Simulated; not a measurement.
# The 3-layer arsenene (AB) between two gates, part 2 of 3

Aim: screening and gap of the neutral 3-layer arsenene (AB) between oppositely charged gates.

Plane-wave DFT, PBE-D3(BJ), built-in PAW (set soft_1); PAW set soft_1 (the session's first sound run).

So far. Step 2 (Relaxing the slab): The lattice constant a goes from 3.610 to 3.636 Å.

## Step 3: Gated layer, displacement field 0

The slab is cut off from its images along the normal. Two sheets of opposite charge stand for the gates, so the stack stays neutral in a displacement field; barriers ahead of the sheets keep electrons from leaking to them. The uncharged case sets the zero.

The cell differs from the one that the last finished run ended in (c 51.400 → 50.116 Å).

input.yaml

```yaml
crystal:
  lattice:
    - [3.6357823935, 0.0, 0.0]
    - [-1.8178911968, 3.1486799154, 0.0]
    - [0.0, 0.0, 50.1163886716]
  atoms:
    - { symbol: As, position: [0.6666666667, 0.3333333333, 0.4010664083] }
    - { symbol: As, position: [0.3333333333, 0.6666666667, 0.4281163385] }
    - { symbol: As, position: [0.0, 0.0, 0.4729443175] }
    - { symbol: As, position: [0.6666666667, 0.3333333333, 0.4999968863] }
    - { symbol: As, position: [0.6666666667, 0.3333333333, 0.5714055539] }
    - { symbol: As, position: [0.3333333333, 0.6666666667, 0.5989335917] }
  periodic: [true, true, false]
  symmetry: { detect: true }
kpoints:
  mp_grid: { grid: [48, 48, 1] }
  band_path:
    path: [[0, 0, 0], [0.5, 0, 0], [0.33333333, 0.33333333, 0], [0, 0, 0]]
    npoints: 16
hamiltonian:
  xc: pbe
  dispersion: d3bj
  pseudopotentials: { kind: paw, paw: { folder: soft_1 } }
scf:
  occupations: { method: fermi_dirac, width: 0.02585 }
  convergence: { dr2_threshold: 1.0e-10 }
output:
  forces: true
  eigenvalues: true
  dos: { projected: true, e_range: [-3, 3], de: 0.01 }
  write_potential: true
  write_density: true
  volumetric_format: npy
  elf: true
external_charges:
  - { charge: 0, barrier: 10, axis: 3, height: 33.516, sigma: 0.25 }
  - { charge: 0, barrier: 10, axis: 3, height: 16.6, sigma: 0.25 }
```

Started as:

```console
$ dft run input.yaml --threads 4 --pin off --max-ram 16384MiB --backend cpu --events-out ev --progress --plain --runs-dir out
```

Numbers of over 12 decimals in the logs are rounded to 6 here.

The program printed:

```text
[...]
Crystal: 6 atoms, lattice volume = 573.728 Å³
Basis set: ecut = 420 eV, 11063 PW (Γ), exchange–correlation on 50×50×720 points (8 copies of the dense FFT grid, shifted against one another)
Bands: 54, of which v1, the nominal top of the filled ones, is band 45 counted from 1 (44 counted from 0)
Symmetry: 6 space group operations
[...]
k-points: 217 of 2304 (time reversal used)
[...]
SCF iter  14: F=-29138.530398 eV  HF=-29138.530398 eV  |F-HF|=1.24e-10  |Δ(HF+E_count)|=  4.00e-10  Δρ=2.11e-8  dr2=1.07e-11  ethr=1.00e-12  ⟨swp⟩=8.8  Hψ=67964  notcnv=0
SCF 1 converged in 14 iterations: F = -29138.530398 eV  dr2 = 1.07e-11
[...]
NSCF: frozen V_eff on 49 k-points
[...]
SCF converged after 14 iterations
Free energy (F): -29138.530398 eV
[...]
Internal energy: -29138.527681 eV  (E = F + TS)
E sigma→0 (E₀):  -29138.529039 eV
Entropy (-TS):   -0.002716 eV (-0.453 meV/atom)
Fermi energy:    -4.056108 eV
[...]
--- Forces (eV/Å), atoms and charges each counted from 1 ---
  atom   1  As     0.00000000     0.00000000     0.00504439
  atom   2  As    -0.00000000     0.00000000     0.01002883
  atom   3  As     0.00000000     0.00000000    -0.01420401
  atom   4  As    -0.00000000     0.00000000     0.00455725
  atom   5  As    -0.00000000     0.00000000    -0.00023676
  atom   6  As     0.00000000     0.00000000    -0.00552886
  external charge   1     0.00000000     0.00000000     0.01154064
  external charge   2     0.00000000     0.00000000    -0.01120111
  max |Σ_I F_I| component, the external charges' with the atoms': 3.67e-7 eV/Å
--- Band table (eV; the first three rows and the last of 217) ---
  k-point 0: bands = [... 41 lower, -5.5367, -5.3968, -5.3968, -4.3262, -3.7810, -3.2340, -2.5843, -2.5843, ... 5 higher]
  k-point 1: bands = [... 41 lower, -5.5406, -5.4640, -5.4101, -4.2760, -3.7013, -3.1757, -2.6470, -2.5704, ... 5 higher]
  k-point 2: bands = [... 41 lower, -5.5572, -5.4816, -5.4489, -4.1609, -3.5115, -3.0332, -2.7534, -2.5301, ... 5 higher]
  k-point 216: bands = [... 41 lower, -7.5249, -7.3959, -7.2502, -6.6136, -3.3647, -3.0264, -2.8709, -1.9553, ... 5 higher]
```

It took 6.2 min on 4 threads of Arm Neoverse V1, shared host; peak memory 4.1 GiB.

Numbers from this step:

```yaml
energy_at_zero_smearing: -29138.5290 eV
potential_beyond_the_upper_barrier_and_gate_less_the_barrier_from_the_fermi_level: 4.092 eV
```

Running mean over a fixed 2.6 Å (it still follows the layers) of the planar mean; beyond a gate it holds the 10 eV model barrier. Electron's electrostatic potential energy less the Fermi level against z:

```
z (Å)  electron's electrostatic potential energy less the Fermi level (eV)
    4                                                                 14.0
    6                                                                 14.0
    8                                                                 14.0
   10                                                                 14.0
   12                                                                 14.0
   14                                                                 14.0
   16                                                                 11.3
   18                                                                 3.62
   20                                                                -2.62
   22                                                                -2.74
   24                                                                -3.57
   26                                                                0.210
   28                                                               -0.819
   30                                                                -2.80
   32                                                                 3.31
   34                                                                 10.9
   36                                                                 14.1
   38                                                                 14.1
   40                                                                 14.1
   42                                                                 14.1
   44                                                                 14.1
   46                                                                 14.1
```

The density of states has structure finer than the step of the table below, so its rows give means over 0.1 eV, whole bins alone (the curve runs from -3 to 1.99 eV). Peaks (eV: height): -2.61: 6.61, -2.55: 6.57, -2.26: 11.1, -1.35: 6.45, 0.70: 5.91, 1.15: 6.16, 1.62: 8.69.

Table of density of states by energy, zero at the Fermi level; means over each step:

```
energy (eV)  density of states (states/eV a cell)
       -2.9                                  3.29
       -2.8                                  3.09
       -2.7                                  4.04
       -2.6                                  5.19
       -2.5                                  5.02
       -2.4                                  5.25
       -2.3                                  5.47
       -2.2                                  3.25
       -2.1                                  2.79
       -2.0                                  2.90
       -1.9                                  3.85
       -1.8                                  3.37
       -1.7                                  2.92
       -1.6                                  2.67
       -1.5                                  2.58
       -1.4                                  3.51
       -1.3                                  3.04
       -1.2                                 0.974
       -1.1                                 0.862
       -1.0                                 0.720
       -0.9                                 0.594
       -0.8                                 0.501
       -0.7                                 0.450
       -0.6                                 0.400
       -0.5                                 0.369
       -0.4                                 0.336
       -0.3                                 0.321
       -0.2                                 0.372
       -0.1                                 0.538
        0.0                                  1.42
        0.1                                  1.05
        0.2                                  1.02
        0.3                                 0.923
        0.4                                 0.943
        0.5                                  1.57
        0.6                                  3.93
        0.7                                  4.71
        0.8                                  4.34
        0.9                                  3.60
        1.0                                  3.77
        1.1                                  4.09
        1.2                                  4.57
        1.3                                  4.56
        1.4                                  3.02
        1.5                                  5.32
        1.6                                  7.27
        1.7                                  5.81
        1.8                                  4.71
        1.9                                  3.68
```

Projected DOS per atom over height of the atomic layer and energy from the Fermi level. Layers: As As As As As As from below.

Ten even steps from '0' (0.01 states/eV) to '9' (1.13 states/eV), each cell a mean:
```
755734
999966
654555
664577
444555
656756
322333
111100
211200
000000
000000
000000
000100
101100
322356
432344
543544
443455
544567
755789
655587
554533
```
Columns: height of the atomic layer (Å) from 20.1 to 30.0 (not evenly spaced); rows upwards: energy from the Fermi level (eV) from -2.98 to 1.97.

The electronic bands at the labelled points (eV, zero at the Fermi level):

```
  point  band 42  band 43  band 44  band 45  band 46  band 47  band 48  band 49
      Γ    -1.48    -1.34    -1.34    -0.27     0.28     0.82     1.47     1.47
halfway    -2.43    -2.37    -1.72    -1.13     0.35     0.62     1.82     2.23
      M    -3.16    -3.05    -2.74    -1.98     0.20     0.57     1.09     1.65
halfway    -3.72    -3.07    -2.61    -2.07     0.58     1.37     1.68     1.96
      K    -3.47    -3.34    -3.19    -2.56     0.69     1.03     1.19     2.10
halfway    -3.51    -2.28    -1.47    -0.99     0.80     1.61     1.92     2.17
      Γ    -1.48    -1.34    -1.34    -0.27     0.28     0.82     1.47     1.47
```

Valence density in the ca plane at fractional y = 0.333, with atoms of As within 0.2 Å of it. It is the smooth field of the valence electrons, not physical close to the nuclei.

Values in e/Å³, 5 rows by 16 columns, each cell a mean:
```
 1  2  0  0  0  1  1  0  0  1  1  0  0  0  0  0
 3 16  0  0  0  4 15  0  0 15  4  0  0  0  0  0
 1  2  0  0  0  1  2  0  0  2  1  0  0  0  0  0
 0  0  0  0  0  0  0  0  0  0  0  0  0  0  0  0
 0  0  0  0  0  0  0  0  0  0  0  0  0  0  0  0
```
Columns run along c (16.0 Å, from fractional 0.38 to 0.70 of the cell), rows up along a (3.6 Å). Atoms in or near the plane, at fractional coordinates: As at (0.40, 0.67), As at (0.50, 0.67), As at (0.57, 0.67).

Electrostatic potential energy in the ca plane at fractional y = 0.333, with atoms of As within 0.2 Å of it. With pseudopotentials it is smooth inside the atoms' cores, unlike the true potential.

Ten even steps from '0' (-22 eV) to '9' (10 eV), each cell a mean:
```
54111455566655421135666652113455666666678999
40241145666665203302566520330356666666678999
31896035666665129931566514992156666666678999
30684045666665117821566512871156666666678999
52010255666655310114666531101456666666678999
65433445556555443345666654334445566666678999
66555433455543455566666666555434566666678999
66655433455432455666666666655433566666678999
66555444555544455556666665555444566666678999
```
Columns run along c (16.0 Å, from fractional 0.38 to 0.70 of the cell; values clipped at the 3rd and 97th percentile), rows up along a (3.6 Å). Atoms in or near the plane, at fractional coordinates: As at (0.40, 0.67), As at (0.50, 0.67), As at (0.57, 0.67).

ELF in the ca plane at fractional y = 0.333, with atoms of As within 0.2 Å of it. It is the smooth field of the valence electrons, not physical close to the nuclei.

Values, 5 rows by 16 columns, each cell a mean:
```
0.74 0.55 0.44 0.12 0.28 0.56 0.62 0.47 0.49 0.62 0.56 0.32 0.11 0.02 0.00 0.00
0.66 0.22 0.36 0.04 0.17 0.37 0.35 0.58 0.61 0.34 0.37 0.17 0.02 0.00 0.00 0.00
0.74 0.52 0.44 0.11 0.26 0.54 0.60 0.48 0.51 0.60 0.55 0.31 0.11 0.01 0.00 0.00
0.30 0.43 0.52 0.32 0.48 0.50 0.35 0.13 0.14 0.35 0.51 0.58 0.46 0.09 0.00 0.00
0.25 0.41 0.53 0.34 0.49 0.49 0.31 0.11 0.11 0.31 0.50 0.60 0.49 0.10 0.00 0.00
```
Columns run along c (16.0 Å, from fractional 0.38 to 0.70 of the cell), rows up along a (3.6 Å). Atoms in or near the plane, at fractional coordinates: As at (0.40, 0.67), As at (0.50, 0.67), As at (0.57, 0.67).

There is no gap.

## Step 4: Gated layer, displacement field 0.905 V/nm

Edit input.yaml of step 3 so:

```diff
@@ -29,3 +29,2 @@
   eigenvalues: true
-  dos: { projected: true, e_range: [-3, 3], de: 0.01 }
   write_potential: true
@@ -33,5 +32,6 @@
   volumetric_format: npy
-  elf: true
 external_charges:
   - { charge: 0, barrier: 10, axis: 3, height: 33.516, sigma: 0.25 }
+  - { charge: -0.005724, axis: 3, height: 35.016, sigma: 0.5 }
   - { charge: 0, barrier: 10, axis: 3, height: 16.6, sigma: 0.25 }
+  - { charge: 0.005724, axis: 3, height: 15.1, sigma: 0.5 }
```

The program printed:

```text
[...]
Crystal: 6 atoms, lattice volume = 573.728 Å³
Basis set: ecut = 420 eV, 11063 PW (Γ), exchange–correlation on 50×50×720 points (8 copies of the dense FFT grid, shifted against one another)
Bands: 54, of which v1, the nominal top of the filled ones, is band 45 counted from 1 (44 counted from 0)
Symmetry: 6 space group operations
[...]
k-points: 217 of 2304 (time reversal used)
[...]
SCF iter  12: F=-29138.528041 eV  HF=-29138.528041 eV  |F-HF|=5.82e-11  |Δ(HF+E_count)|=   1.21e-9  Δρ=8.44e-8  dr2=7.60e-11  ethr=1.00e-12  ⟨swp⟩=14.3  Hψ=100286  notcnv=0
SCF 1 converged in 12 iterations: F = -29138.528041 eV  dr2 = 7.60e-11
  Residual-converged pass: ⟨swp⟩=1.0  Hψ=12593  notcnv=0  max |occ|·‖R‖ = 7.1e-9 eV (tolerance 1.0e-8 eV)  dr2=7.60e-11  dr2_onsite=1.24e-11  max |Δocc| = 1.9e-12
[...]
SCF converged after 12 iterations
Free energy (F): -29138.528041 eV
[...]
Internal energy: -29138.525331 eV  (E = F + TS)
E sigma→0 (E₀):  -29138.526686 eV
Entropy (-TS):   -0.002710 eV (-0.452 meV/atom)
Fermi energy:    -4.074487 eV
[...]
--- Forces (eV/Å), atoms and charges each counted from 1 ---
  atom   1  As     0.00000000    -0.00000000     0.00826452
  atom   2  As    -0.00000000     0.00000000     0.00684977
  atom   3  As     0.00000000     0.00000000    -0.01634574
  atom   4  As    -0.00000000     0.00000000     0.00742019
  atom   5  As    -0.00000000     0.00000000    -0.00130761
  atom   6  As     0.00000000     0.00000000    -0.00389268
  external charge   1     0.00000000     0.00000000     0.01089144
  external charge   2     0.00000000     0.00000000    -0.00025922
  external charge   3     0.00000000     0.00000000    -0.01187887
  external charge   4     0.00000000     0.00000000     0.00025862
  max |Σ_I F_I| component, the external charges' with the atoms': 4.34e-7 eV/Å
--- Band table (eV; the first three rows and the last of 217) ---
  k-point 0: bands = [... 41 lower, -5.5597, -5.3712, -5.3712, -4.3415, -3.7954, -3.2184, -2.6076, -2.6076, ... 5 higher]
  k-point 1: bands = [... 41 lower, -5.5417, -5.4426, -5.3846, -4.2918, -3.7160, -3.1597, -2.6704, -2.5937, ... 5 higher]
  k-point 2: bands = [... 41 lower, -5.5797, -5.4777, -5.4237, -4.1780, -3.5271, -3.0171, -2.7758, -2.5534, ... 5 higher]
  k-point 216: bands = [... 41 lower, -7.5492, -7.3912, -7.2206, -6.6244, -3.3479, -3.0475, -2.8869, -1.9749, ... 5 higher]
```

Run time: 5.5 min. Hardware: 4 threads; peak memory 4 GiB.

Numbers from this step:

| Quantity | Value |
| --- | --- |
| energy at zero smearing | -29138.5267 eV |
| potential beyond the upper barrier and gate, less the barrier, from the Fermi level | 4.476 eV |

The electronic bands at the labelled points (eV, zero at the Fermi level):

```
  point  band 42  band 43  band 44  band 45  band 46  band 47  band 48  band 49
      Γ    -1.49    -1.30    -1.30    -0.27     0.28     0.86     1.47     1.47
halfway    -2.42    -2.37    -1.70    -1.11     0.36     0.64     1.82     2.23
      M    -3.12    -3.05    -2.70    -1.98     0.20     0.61     1.10     1.64
halfway    -3.68    -3.05    -2.59    -2.07     0.57     1.41     1.68     1.97
      K    -3.47    -3.32    -3.15    -2.55     0.73     1.03     1.19     2.10
halfway    -3.46    -2.28    -1.44    -0.99     0.80     1.65     1.92     2.21
      Γ    -1.49    -1.30    -1.30    -0.27     0.28     0.86     1.47     1.47
```

There is no gap.

Of the bands kept, 2 cross the Fermi level on this path.

## Step 5: Gated layer, displacement field 1.81 V/nm

Edit input.yaml of step 4 so:

```diff
@@ -34,4 +34,4 @@
   - { charge: 0, barrier: 10, axis: 3, height: 33.516, sigma: 0.25 }
-  - { charge: -0.005724, axis: 3, height: 35.016, sigma: 0.5 }
+  - { charge: -0.011448, axis: 3, height: 35.016, sigma: 0.5 }
   - { charge: 0, barrier: 10, axis: 3, height: 16.6, sigma: 0.25 }
-  - { charge: 0.005724, axis: 3, height: 15.1, sigma: 0.5 }
+  - { charge: 0.011448, axis: 3, height: 15.1, sigma: 0.5 }
```

The program printed:

```text
[...]
Crystal: 6 atoms, lattice volume = 573.728 Å³
Basis set: ecut = 420 eV, 11063 PW (Γ), exchange–correlation on 50×50×720 points (8 copies of the dense FFT grid, shifted against one another)
Bands: 54, of which v1, the nominal top of the filled ones, is band 45 counted from 1 (44 counted from 0)
Symmetry: 6 space group operations
[...]
k-points: 217 of 2304 (time reversal used)
[...]
--- Band table (eV; the first three rows and the last of 217) ---
  k-point 0: bands = [... 41 lower, -5.5851, -5.3451, -5.3451, -4.3591, -3.8114, -3.2019, -2.6332, -2.6332, ... 5 higher]
  k-point 1: bands = [... 41 lower, -5.5418, -5.4187, -5.3585, -4.3098, -3.7326, -3.1429, -2.6959, -2.6193, ... 5 higher]
  k-point 2: bands = [... 41 lower, -5.6048, -5.4740, -5.3977, -4.1971, -3.5451, -3.0006, -2.7999, -2.5790, ... 5 higher]
  k-point 216: bands = [... 41 lower, -7.5730, -7.3882, -7.1902, -6.6354, -3.3344, -3.0707, -2.9020, -1.9970, ... 5 higher]
[key lines of the parts left out:]
SCF converged after 13 iterations
Free energy (F): -29138.521788 eV
Fermi energy:    -4.095397 eV
```

The job ended after 5.4 min (4 threads; peak memory 4 GiB; 21 min of CPU time).

There is no gap.

## Step 6: Gated layer, displacement field 2.71 V/nm

Edit input.yaml of step 5 so:

```diff
@@ -34,4 +34,4 @@
   - { charge: 0, barrier: 10, axis: 3, height: 33.516, sigma: 0.25 }
-  - { charge: -0.011448, axis: 3, height: 35.016, sigma: 0.5 }
+  - { charge: -0.017172, axis: 3, height: 35.016, sigma: 0.5 }
   - { charge: 0, barrier: 10, axis: 3, height: 16.6, sigma: 0.25 }
-  - { charge: 0.011448, axis: 3, height: 15.1, sigma: 0.5 }
+  - { charge: 0.017172, axis: 3, height: 15.1, sigma: 0.5 }
```

The program printed:

```text
[...]
Crystal: 6 atoms, lattice volume = 573.728 Å³
Basis set: ecut = 420 eV, 11063 PW (Γ), exchange–correlation on 50×50×720 points (8 copies of the dense FFT grid, shifted against one another)
Bands: 54, of which v1, the nominal top of the filled ones, is band 45 counted from 1 (44 counted from 0)
Symmetry: 6 space group operations
[...]
k-points: 217 of 2304 (time reversal used)
[...]
--- Band table (eV; the first three rows and the last of 217) ---
  k-point 0: bands = [... 41 lower, -5.6123, -5.3189, -5.3189, -4.3787, -3.8290, -3.1848, -2.6607, -2.6607, ... 5 higher]
  k-point 1: bands = [... 41 lower, -5.5415, -5.3938, -5.3323, -4.3297, -3.7510, -3.1253, -2.7235, -2.6468, ... 5 higher]
  k-point 2: bands = [... 41 lower, -5.5983, -5.4706, -5.3716, -4.2180, -3.5651, -2.9843, -2.8250, -2.6065, ... 5 higher]
  k-point 216: bands = [... 41 lower, -7.5988, -7.3870, -7.1597, -6.6461, -3.3252, -3.0958, -2.9149, -2.0212, ... 5 higher]
[key lines of the parts left out:]
SCF converged after 13 iterations
Free energy (F): -29138.511626 eV
Fermi energy:    -4.118499 eV
```

It took 5.5 min on 4 threads; peak memory 4 GiB.

There is no gap.

(Part 2 of 3 ends here.)

[Logs are printed without paths, hosts, clocks, repeated set-up lines and the standing remarks that a program may print on its own settings, such as how far it seeks lower states.]

[Hosts, paths, dates, database ids (printed as entryN), source tags and the programs' standing remarks are cut or masked in the printed files.]

[Maps of the electrostatic potential energy from the program leave out the sawtooth potential of an applied field or a dipole correction, so their vacuum need not be flat; planar profiles and work functions include it.]

[The density of states shown here was stored with 400 of the rows of the run's finer table, so its peaks can read low, often by over a quarter, or be missed, and its means over a window can be off by a tenth or more.]
